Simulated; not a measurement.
**BaWO4 (I4_1/a): converging the G0W0 gap**

How do accuracy and time trade against each other in G0W0 on BaWO4 (I4_1/a)?

Method: G0W0 on r2SCAN, plane waves, PAW.

### Step 1. The structure

It takes space group I4_1/a (No. 88, tetragonal). Conventional cell: a = 5.667 Å, b = 5.667 Å, c = 12.739 Å, α = 90.00°, β = 90.00°, γ = 90.00°. Ba has 8 O at 2.76 to 2.80 Å nearest. W has 4 O at 1.79 Å nearest. Nearest to O lie 1 W at 1.79 Å and 2 Ba at 2.76 to 2.80 Å. Farther neighbours and most contacts between anions are not listed.

The cell and positions are those that the Materials Project relaxed with its own functionals (PBE, PBE+U or r2SCAN), kept fixed. Spin-orbit coupling is left out unless a step names it. The default PAW set here is soft_2. Its files were made with PBE.

### Step 2. 169 empty bands, screening to 51 eV

Now the one-shot GW correction: screening in the RPA, then the self-energy of the levels asked for.

The input, input.yaml:

```yaml
crystal:
  lattice:
    - [-2.833365905, 2.833365905, 6.36926687]
    - [2.833365905, -2.833365905, 6.36926687]
    - [2.833365905, 2.833365905, -6.36926687]
  atoms:
    - { symbol: Ba, position: [0.25, 0.75, 0.5] }
    - { symbol: Ba, position: [0.5, 0.5, 0.0] }
    - { symbol: W, position: [0.75, 0.25, 0.5] }
    - { symbol: W, position: [0.0, 0.0, 0.0] }
    - { symbol: O, position: [0.15214477, 0.04689186, 0.35623995] }
    - { symbol: O, position: [0.69065191, 0.79590482, 0.64376005] }
    - { symbol: O, position: [0.05934809, 0.45409518, 0.85623995] }
    - { symbol: O, position: [0.54590482, 0.40214477, 0.60525291] }
    - { symbol: O, position: [0.20409518, 0.84785523, 0.89474709] }
    - { symbol: O, position: [0.95310814, 0.30934809, 0.10525291] }
    - { symbol: O, position: [0.79689186, 0.94065191, 0.39474709] }
    - { symbol: O, position: [0.59785523, 0.20310814, 0.14376005] }
kpoints:
  mp_grid: { grid: [4, 4, 4] }
hamiltonian:
  xc: r2scan
scf:
  occupations: { method: fixed }
gw:
  n_empty_bands: 169
  ecut_chi: 51
  qp_bands: [v4, c4]
  qp_kpoints: band_edges
  screening: { model: contour_deformation }
```

Run with:

```sh
> dft run input.yaml --threads 3 --pin off --max-ram 92160MiB --backend cuda --events-out ev --progress --plain --runs-dir out --devices 1 --max-vram 13GiB
```

Numbers of over 12 decimals in the logs are rounded to 6 here.

Log:

```text
GPUs: using 1 of 1 available (devices: 1).
Engine: dft, x86_64-unknown-linux-gnu
Pseudopotentials: kind: paw
Pseudopotential: Ba, paw, valence charge 10, recommended cutoff 500 eV (meta_gga), Ba.paw
Pseudopotential: W, paw, valence charge 14, recommended cutoff 500 eV (meta_gga), W.paw
Pseudopotential: O, paw, valence charge 6, recommended cutoff 500 eV (meta_gga), O.paw
Functional definition: r2SCAN
  parameter k0 = 0.174
  parameter k1 = 0.065
  parameter a1 = 4.9479
  exchange = r2scan_x(k0 = k0, k1 = k1, a1 = a1)
  correlation = r2scan_c
device memory: the entry about to start is reckoned to put 4.1 GiB on a device that reports 29.5 GiB free (of which the cap on the GPU budget leaves the run 13.0 GiB)
GPU FFT provider: cuFFT
GPU libraries: cuBLAS 13.8.2, cuFFT 12.4.0, cuSOLVER 12.3.4
Crystal: 12 atoms, lattice volume = 204.529 Å³
Basis set: ecut = 500 eV, 5199 PW (Γ), exchange–correlation on 240×240×240 points (64 copies of the dense FFT grid, shifted against one another)
Bands: 60, of which v1, the nominal top of the filled ones, is band 48 counted from 1 (47 counted from 0)
Symmetry: 8 space group operations
Space group: I41/a (ITA 88), of the structure as read, at distance tolerance 5.9e-5 Å
k-points: 14 of 64
Non-local potential: Ba, projectors of the file, l = 0: 3, l = 1: 2, l = 2: 2, l = 3: 2
Non-local potential: W, projectors of the file, l = 0: 3, l = 1: 2, l = 2: 2, l = 3: 1
Non-local potential: O, projectors of the file, l = 0: 2, l = 1: 2, l = 2: 1
PAW form: soft (Blöchl's): semilocal exchange-correlation on the pseudo side does not see the compensation charge
PAW frozen core: Ba, regenerated for the run's functional (the file was generated under x = pbe(κ = 0.804, μ = 0.219515), c = pbe(β = 0.066725))
PAW frozen core: W, regenerated for the run's functional (the file was generated under x = pbe(κ = 0.804, μ = 0.219515), c = pbe(β = 0.066725))
PAW frozen core: O, regenerated for the run's functional (the file was generated under x = pbe(κ = 0.804, μ = 0.219515), c = pbe(β = 0.066725))
PAW one-centre angular grid: Ba, 302 points (default); XC on 160 Gauss nodes
PAW one-centre angular grid: W, 590 points (default); XC on 160 Gauss nodes
PAW one-centre angular grid: O, 302 points (default); XC on 160 Gauss nodes
Initial density: superposition of atomic densities (neutral atoms: chi_scale 0, normalization atom), corrected by the library's trained network
Initial wavefunctions: pseudopotential atomic-orbital guess
GPU buffer pool allocated for 216000 grid points (all kernels)
GPU transforms: local potential and band sums: pruned to the plane-wave sphere, on 60×60×60
Functional: x = r2scan, c = r2scan; τ floored in thin density (d = 2e-4 eV/Å³)
SCF iter   1: F=—  HF=-37285.697941 eV  |F-HF|=—  |Δ(HF+E_count)|=         —  Δρ=8.25e-3  dr2=1.84e-1  dr2_τ=7.35e-1  ethr=1.77e-3  ⟨swp⟩=4.9  Hψ=3027  notcnv=0  defer=124
preconditioner: auto → Resta (q_TF=auto, 2.405 Å⁻¹)  ε∞=4.0  [insulator: Δε(μ)=5.311 eV  Ē_g=13.079 eV  n_scr=36 (ndim 8)  ℏωp=22.6 eV  f_vac=0.061  ε∞_Penn≈4.0]
SCF iter   2: F=—  HF=-37285.867487 eV  |F-HF|=—  |Δ(HF+E_count)|=   1.70e-1  Δρ=4.85e-3  dr2=1.90e-2  dr2_τ=1.35e-2  ethr=1.92e-4  ⟨swp⟩=2.5  Hψ=1547  notcnv=0  defer=135
SCF iter   3: F=—  HF=-37285.867010 eV  |F-HF|=—  |Δ(HF+E_count)|=   4.78e-4  Δρ=2.19e-3  dr2=6.78e-3  dr2_τ=6.11e-4  ethr=1.98e-5  ⟨swp⟩=2.0  Hψ=1094  notcnv=0  defer=139
SCF iter   4: F=—  HF=-37285.866379 eV  |F-HF|=—  |Δ(HF+E_count)|=   6.31e-4  Δρ=3.55e-4  dr2=2.13e-4  dr2_τ=2.84e-5  ethr=7.06e-6  ⟨swp⟩=2.5  Hψ=1328  notcnv=0  defer=140
SCF iter   5: F=—  HF=-37285.866441 eV  |F-HF|=—  |Δ(HF+E_count)|=   6.18e-5  Δρ=1.06e-4  dr2=3.33e-5  dr2_τ=1.69e-6  ethr=2.22e-7  ⟨swp⟩=2.0  Hψ=1259  notcnv=0  defer=128
SCF iter   6: F=—  HF=-37285.866444 eV  |F-HF|=—  |Δ(HF+E_count)|=   2.99e-6  Δρ=1.90e-5  dr2=8.51e-7  dr2_τ=1.16e-7  ethr=3.47e-8  ⟨swp⟩=3.0  Hψ=1642  notcnv=0  defer=111
SCF iter   7: F=-37285.866444 eV  HF=-37285.866444 eV  |F-HF|=2.91e-8  |Δ(HF+E_count)|=   4.14e-7  Δρ=4.79e-6  dr2=7.25e-8  dr2_τ=4.81e-9  ethr=1.04e-10  ⟨swp⟩=12.7  Hψ=3741  notcnv=0
SCF 1 converged in 7 iterations: F = -37285.866444 eV  dr2 = 7.25e-8
  greatest PAW one-centre occupation: 0.999 electrons in one spin orbital (limit 2), on the W atom at site 3 (counted from 0), in its partial waves of l = 0
device memory: the entry about to start is reckoned to put 4.7 GiB (of the 4.8 GiB reckoned in all, the device holds 0.1 GiB already) on a device that reports 34.3 GiB free (of which the cap on the GPU budget leaves the run 12.9 GiB)
NSCF: frozen V_eff on 14 k-points
the band table was solved once the SCF had ended and its energy, with any forces and stress, was formed, with the checks that follow a solve (3214 applications of the Hamiltonian). They found nothing against the state; the energy, forces and stress were not computed again (output.eigenvalues in the input reference)
device memory: the entry about to start is reckoned to put 2.9 GiB on a device that reports 34.4 GiB free (of which the cap on the GPU budget leaves the run 13.0 GiB)
NSCF: frozen V_eff on 14 k-points
G₀W₀ screening: q 1/14
[... further progress lines ...]
device memory: the entry about to start is reckoned to put 0.8 GiB on a device that reports 25.6 GiB free (of which the cap on the GPU budget leaves the run 13.0 GiB)
NSCF: frozen V_eff on 1 k-points
device memory: the entry about to start is reckoned to put 0.8 GiB on a device that reports 25.6 GiB free (of which the cap on the GPU budget leaves the run 13.0 GiB)
NSCF: frozen V_eff on 1 k-points
SCF converged after 7 iterations
Free energy (F): -37285.866444 eV
Harris-Foulkes:  -37285.866444 eV  (|F-HF|=2.91e-8)
Internal energy: -37285.866444 eV  (E = F + TS)
E sigma→0 (E₀):  -37285.866444 eV
Fermi energy:    5.400793 eV
--- Per-component energies (eV) ---
  E_band       = -822.170147
  E_kinetic    = 2635.363613
  E_local      = -6734.877094  (includes V_loc(G=0)·N_el)
  E_nonlocal   = 489.960821
  E_hartree    = 2487.554916
  E_xc         = -1396.345416
  E_vxc        = -1657.812655  (∫ρ·V_xc dr)
  E_paw        = -28965.984550  (= ΣΔE_a)
  E_vpaw       = -627.584516  (= ΣTr[D̂ρ^β])
  E_aug_tail   = 0.008006  (compensation charges beyond the density's cutoff)
  E_vtau       = 97.648227  (kinetic-family band-sum trace: ∫τ·v_τ [+ j·A + Jᵃ·Aᵃ] dr)
  E_ewald      = -5800.256147
  E_core_change = -1.290593  (= ΣΔE_core)
  E_smearing   = -0.000000  (= −TS)
  E_closure    = 0.000000  (closes the sum)
  Σ components = -37285.866444   (vs F -37285.866444, Δ=0.00e0)
--- Band table (eV; the first three rows and the last of 14) ---
  k-point 0: bands = [... 44 lower, 4.9325, 5.1585, 5.4008, 5.4008, 10.5816, 10.7838, 10.9734, 11.1209, ... 8 higher]
  k-point 1: bands = [... 44 lower, 5.0458, 5.0494, 5.1013, 5.3092, 10.7159, 10.8755, 10.9096, 11.2001, ... 8 higher]
  k-point 2: bands = [... 44 lower, 5.0658, 5.0658, 5.1513, 5.1513, 10.6899, 10.6899, 11.1166, 11.1166, ... 8 higher]
  k-point 13: bands = [... 44 lower, 5.1399, 5.1399, 5.2997, 5.2997, 10.5588, 10.5588, 10.8363, 10.8363, ... 8 higher]
--- G₀W₀: contour deformation, 5 samples at zero and on the imaginary axis and 0 off it, 64 q-points, 169 empty bands' worth ---
  eigenvalues of the whole cell's RPA ε∞ on this k-mesh (on a slab, of 1 + 4πα/V) = 3.0580, 3.0602, 3.0602; static W/v taken at q = 0 is 0.326839
  bands read: the sum over 217 bands ends inside a degenerate multiplet in 3 slots, whose members it reads at an even weight; the widest, k=2: bands 217 to 218 (counted from 1) at 1/2 each
  gw.qp_kpoints: band_edges: 14 of 14 stored k-points solved, in 1 pass; an edge of the gap read off the rows below is read off those points alone
    ik  band        ε_KS         Σx   Σc(E_QP)       V_xc       Z   E_QP_lin       E_QP  E_QP is
     0    45      4.9325   -25.1298     4.3758   -20.4370  0.7759     4.6143     4.6155  root
     0    46      5.1585   -25.3120     4.4503   -20.5867  0.7739     4.8827     4.8836  root
     0    47      5.4008   -25.6430     4.4325   -20.9717  0.7753     5.1613     5.1620  root
     0    48      5.4008   -25.6430     4.4325   -20.9717  0.7753     5.1613     5.1620  root
     0    49     10.5816   -14.9012    -3.5628   -20.3659  0.8199    12.5174    12.4834  root
     0    50     10.7838   -15.0018    -3.5267   -20.4572  0.8203    12.7473    12.7124  root
     0    51     10.9734   -15.7189    -3.4539   -21.2128  0.8120    13.0551    13.0134  root
     0    52     11.1209   -16.2398    -3.4515   -21.7803  0.8118    13.2538    13.2100  root
     1    45      5.0458   -25.4261     4.4343   -20.6937  0.7757     4.7467     4.7477  root
     1    46      5.0494   -25.1713     4.4449   -20.4115  0.7748     4.7333     4.7345  root
     1    47      5.1013   -25.2392     4.4383   -20.5073  0.7741     4.8067     4.8077  root
     1    48      5.3092   -25.4789     4.4398   -20.7838  0.7744     5.0530     5.0538  root
     1    49     10.7159   -15.2666    -3.4669   -20.6989  0.8171    12.7179    12.6813  root
     1    50     10.8755   -15.9401    -3.4258   -21.4306  0.8125    12.9821    12.9402  root
     1    51     10.9096   -15.5326    -3.4628   -20.9920  0.8165    12.9442    12.9062  root
     1    52     11.2001   -16.5732    -3.4100   -22.1105  0.8090    13.3737    13.3274  root
     2    45      5.0658   -25.1860     4.4193   -20.4676  0.7747     4.7657     4.7668  root
     2    46      5.0658   -25.1860     4.4193   -20.4676  0.7747     4.7657     4.7668  root
     2    47      5.1513   -25.3461     4.4365   -20.6264  0.7742     4.8671     4.8680  root
     2    48      5.1513   -25.3461     4.4365   -20.6264  0.7742     4.8671     4.8680  root
     2    49     10.6899   -15.3492    -3.4048   -20.7378  0.8168    12.7104    12.6737  root
     2    50     10.6899   -15.3492    -3.4048   -20.7378  0.8168    12.7104    12.6737  root
     2    51     11.1166   -16.3722    -3.4226   -21.9004  0.8106    13.2668    13.2222  root
     2    52     11.1166   -16.3722    -3.4226   -21.9004  0.8106    13.2668    13.2222  root
[...]
13    45      5.1399   -25.3449     4.4250   -20.6454  0.7741     4.8645     4.8654  root
    13    46      5.1399   -25.3449     4.4250   -20.6454  0.7741     4.8645     4.8654  root
    13    47      5.2997   -25.5693     4.4408   -20.8666  0.7754     5.0369     5.0377  root
    13    48      5.2997   -25.5693     4.4408   -20.8666  0.7754     5.0369     5.0377  root
    13    49     10.5588   -14.1498    -3.4683   -19.4473  0.8243    12.4176    12.3879  root
    13    50     10.5588   -14.1498    -3.4683   -19.4473  0.8243    12.4176    12.3879  root
    13    51     10.8363   -15.3988    -3.5174   -20.8881  0.8173    12.8455    12.8082  root
    13    52     10.8363   -15.3988    -3.5174   -20.8881  0.8173    12.8455    12.8082  root
```

Run time: 53 s. Hardware: 1 × NVIDIA H100 80GB HBM3 (shared by 6 runs) with 3 threads of AMD EPYC 7R13 (Zen 3), shared host; peak memory 2 GiB; 92 s of CPU time.

The column dr2 measures how far the density is from self-consistency, as an energy; F and HF (Harris–Foulkes) agree once it is small.

This step gave:

| Quantity | Value |
| --- | --- |
| bands summed | 217 |
| RPA ε∞ on this mesh (eigenvalues) | 3.058, 3.060, 3.060 |
| plane waves in the screening matrix | 187 |
| q-points in the mesh | 64 |
| G0W0 gap on the mesh | 7.226 eV |
| k of the valence top | 0, 0, 0 |
| k of the conduction bottom | -0.5, -0.5, -0.5 |
| starting gap on the mesh | 5.158 eV |
| Z at the valence top | 0.7753 |
| Z at the conduction bottom | 0.8243 |
| least direct G0W0 gap on the computed points | 7.321 eV |

The gap on the mesh goes from 5.16 eV to 7.23 eV, a correction of +2.07 eV. Between the two edge states, bare exchange in place of the xc potential would open the gap by 9.97 eV, and correlation takes back 7.90 eV.

### Step 3. 478 empty bands, screening to 102 eV

Another rung: the empty bands reach about as high as the screening cutoff, so the two stay in balance.

input.yaml, as its differences from that of step 2:

```diff
@@ -25,4 +25,4 @@
 gw:
-  n_empty_bands: 169
-  ecut_chi: 51
+  n_empty_bands: 478
+  ecut_chi: 102
   qp_bands: [v4, c4]
```

Log:

```text
GPUs: using 1 of 1 available (devices: 1).
[...]
GPU FFT provider: cuFFT
GPU libraries: cuBLAS 13.8.2, cuFFT 12.4.0, cuSOLVER 12.3.4
Crystal: 12 atoms, lattice volume = 204.529 Å³
Basis set: ecut = 500 eV, 5199 PW (Γ), exchange–correlation on 240×240×240 points (64 copies of the dense FFT grid, shifted against one another)
Bands: 60, of which v1, the nominal top of the filled ones, is band 48 counted from 1 (47 counted from 0)
Symmetry: 8 space group operations
[...]
k-points: 14 of 64
[...]
GPU buffer pool allocated for 216000 grid points (all kernels)
[...]
SCF iter   1: F=—  HF=-37285.697941 eV  |F-HF|=—  |Δ(HF+E_count)|=         —  Δρ=8.25e-3  dr2=1.84e-1  dr2_τ=7.35e-1  ethr=1.77e-3  ⟨swp⟩=4.9  Hψ=3027  notcnv=0  defer=124
[...]
SCF iter   7: F=-37285.866444 eV  HF=-37285.866444 eV  |F-HF|=2.91e-8  |Δ(HF+E_count)|=   4.14e-7  Δρ=4.79e-6  dr2=7.25e-8  dr2_τ=4.81e-9  ethr=1.04e-10  ⟨swp⟩=12.7  Hψ=3741  notcnv=0
SCF 1 converged in 7 iterations: F = -37285.866444 eV  dr2 = 7.25e-8
[...]
NSCF: frozen V_eff on 14 k-points
[...]
G₀W₀ screening: q 1/14
[... further progress lines ...]
[...]
SCF converged after 7 iterations
Free energy (F): -37285.866444 eV
[...]
Internal energy: -37285.866444 eV  (E = F + TS)
E sigma→0 (E₀):  -37285.866444 eV
Fermi energy:    5.400793 eV
[...]
--- Band table (eV; the first three rows and the last of 14) ---
  k-point 0: bands = [... 44 lower, 4.9325, 5.1585, 5.4008, 5.4008, 10.5816, 10.7838, 10.9734, 11.1209, ... 8 higher]
  k-point 1: bands = [... 44 lower, 5.0458, 5.0494, 5.1013, 5.3092, 10.7159, 10.8755, 10.9096, 11.2001, ... 8 higher]
  k-point 2: bands = [... 44 lower, 5.0658, 5.0658, 5.1513, 5.1513, 10.6899, 10.6899, 11.1166, 11.1166, ... 8 higher]
  k-point 13: bands = [... 44 lower, 5.1399, 5.1399, 5.2997, 5.2997, 10.5588, 10.5588, 10.8363, 10.8363, ... 8 higher]
[...]
0    45      4.9325   -25.1298     4.1616   -20.4370  0.7680     4.3979     4.4013  root
     0    46      5.1585   -25.3120     4.2365   -20.5867  0.7659     4.6669     4.6697  root
     0    47      5.4008   -25.6430     4.2175   -20.9717  0.7667     4.9446     4.9470  root
     0    48      5.4008   -25.6430     4.2175   -20.9717  0.7667     4.9446     4.9470  root
     0    49     10.5816   -14.9012    -3.9527   -20.3659  0.8131    12.1142    12.0935  root
     0    50     10.7838   -15.0018    -3.9172   -20.4572  0.8135    12.3433    12.3219  root
     0    51     10.9734   -15.7189    -3.8371   -21.2128  0.8041    12.6567    12.6302  root
     0    52     11.1209   -16.2398    -3.8479   -21.7803  0.8040    12.8412    12.8134  root
[...]
13    49     10.5588   -14.1498    -3.8439   -19.4473  0.8178    12.0305    12.0124  root
    13    50     10.5588   -14.1498    -3.8439   -19.4473  0.8178    12.0305    12.0124  root
    13    51     10.8363   -15.3988    -3.9087   -20.8881  0.8101    12.4400    12.4168  root
    13    52     10.8363   -15.3988    -3.9087   -20.8881  0.8101    12.4400    12.4168  root
```

Wall time 2.6 min (1 × NVIDIA H100 80GB HBM3 (shared by 6 runs) with 3 threads); peak memory 2.8 GiB.

This step gave:

| Item | Value |
| --- | --- |
| bands summed | 526 |
| RPA ε∞ on this mesh (eigenvalues) | 3.051, 3.052, 3.052 |
| plane waves in the screening matrix | 471 |
| q-points in the mesh | 64 |
| G0W0 gap on the mesh | 7.065 eV |
| k of the valence top | 0, 0, 0 |
| k of the conduction bottom | -0.5, -0.5, -0.5 |
| starting gap on the mesh | 5.158 eV |
| Z at the valence top | 0.7667 |
| Z at the conduction bottom | 0.8178 |
| least direct G0W0 gap on the computed points | 7.146 eV |

Against the run with 4×4×4 mesh, 169 empty bands, screening to 51 eV, the gap moves by −0.16 eV.

[end of part 1 of 2]

[Paths, hosts, dates, memory and timing lines, banners, echoed tables and standing remarks are left out of the program output.]

[Logs are printed without paths, hosts, clocks, repeated set-up lines and the standing remarks that a program may print on its own settings, such as how far it seeks lower states.]

[Runs of the session that timed out or met a known fault of the program may be left out.]

[Cells called generated may have been cut or substituted from an entry of the Crystallography Open Database or the Materials Project.]

[Hosts, paths, dates, database ids (printed as entryN), source tags and the programs' standing remarks are cut or masked in the printed files.]
